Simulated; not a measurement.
# HgO (model cell, started as CsCl type), mode at q = (0, -0.5, -0.5) of 240.0i cm⁻¹, pattern of space group no. 129: energy from the parent against largest atomic shift, fitted and tested on a withheld row

System: HgO (model cell, started as CsCl type), mode at q = (0, -0.5, -0.5) of 240.0i cm⁻¹, pattern of space group no. 129, 2 Hg and 2 O in the cell. Cell as run: a = 2.963, b = 4.190, c = 4.190 Å, angles 90.0, 90.0, 90.0°, 4 atoms. From the study “HgO (model cell, started as CsCl type): following an unstable mode”.

Method: DFT PBEsol, scalar-relativistic, plane waves, PAW; PAW set soft_1. Settings shared by all rows: cutoff 420 eV, Methfessel-Paxton occupations, smearing width 0.2 eV. Of the 2 patterns followed to their end from this parent, this one reaches the lowest energy. Another end point lies within 1 meV/atom; how such a difference moves with mesh and cutoff was not tested. Each path keeps the symmetry of its pattern, so a lower phase may lie along a pattern not tried. Spin-orbit coupling is left out, which can matter for the heavy elements here. The starting cell was built on a prototype and not taken from a measurement, so the phase need not exist.

The table, with one value held back:

| largest atomic shift (Å) | energy from the parent (meV/atom) |
| --- | --- |
| 0 | 0.00 |
| 0.04 | -1.36 |
| 0.08 | ? |
| 0.14 | -14.99 |
| 0.22 | -32.02 |
| 0.32 | -52.49 |
| 0.45 | -66.04 |
| 0.6 | -53.34 |

Fit the rows given and predict the energy from the parent at largest atomic shift = 0.08 Å.

**Law.** Measured from the parent, where it is zero, the energy is expanded in even powers of the amplitude, as for a mode whose two signs are alike. In symbols, E = c2 u² + c4 u⁴ + c6 u⁶, with energy from the parent in meV/atom.

**Fit.** Least squares on 6 rows gives c2 = -785.743, c4 = 2924.71 and c6 = -3205.21.

| largest atomic shift (Å) | computed | fit | computed − fit |
| --- | --- | --- | --- |
| 0.04 | -1.36 | -1.250 | -0.110 |
| 0.14 | -14.99 | -14.301 | -0.689 |
| 0.22 | -32.02 | -31.542 | -0.478 |
| 0.32 | -52.49 | -53.234 | 0.744 |
| 0.45 | -66.04 | -65.797 | -0.243 |
| 0.6 | -53.34 | -53.367 | 0.027 |

The quadratic term is negative, so the parent is unstable along this mode; the fit's minimum lies at u = 0.447 Å, 65.8 meV/atom down.

**Prediction.** At largest atomic shift = 0.08 Å the law predicts -4.910 meV/atom. The computed value is -5.27 meV/atom, 0.360 below the prediction. The row lies between fitted rows, so this is an interpolation. The miss is smaller than the rms residual of the fit, 0.471.

Measured cost of this study's runs, whether or not they are used above (PBEsol, HgO, cutoff 420 eV), all on 4 threads of Arm Neoverse V1, shared host:

| run | atoms | k-mesh | q-mesh | runs | wall time |
| --- | --- | --- | --- | --- | --- |
| SCF | 2 | 6×6×6 | – | 1 | 0.4 s |
| cell relaxation | 2 | 8×8×8 | – | 1 | 1.8 s |
| cell relaxation | 2 | 14×14×14 | – | 1 | 3.2 s |
| cell relaxation | 2 | 16×16×16 | – | 1 | 4 s |
| DFPT phonons | 2 | 16×16×16 | – | 1 | 11 s |
| DFPT phonons | 2 | 16×16×16 | 4×4×4 | 1 | 5.8 min |
| SCF | 8 | 12×8×8 | – | 8 | 11 to 12 s each |
| cell relaxation | 8 | 12×8×8 | – | 1 | 3.5 min |
| cell relaxation | 8 | 8×8×12 | – | 1 | 52 s |
| DFPT phonons | 8 | 8×8×12 | – | 1 | 19 min |
| SCF | 4 | 14×10×10 | – | 8 | 3.2 to 3.8 s each |

[Hosts, paths, dates, database ids (printed as entryN), source tags and the programs' standing remarks are cut or masked in the printed files.]
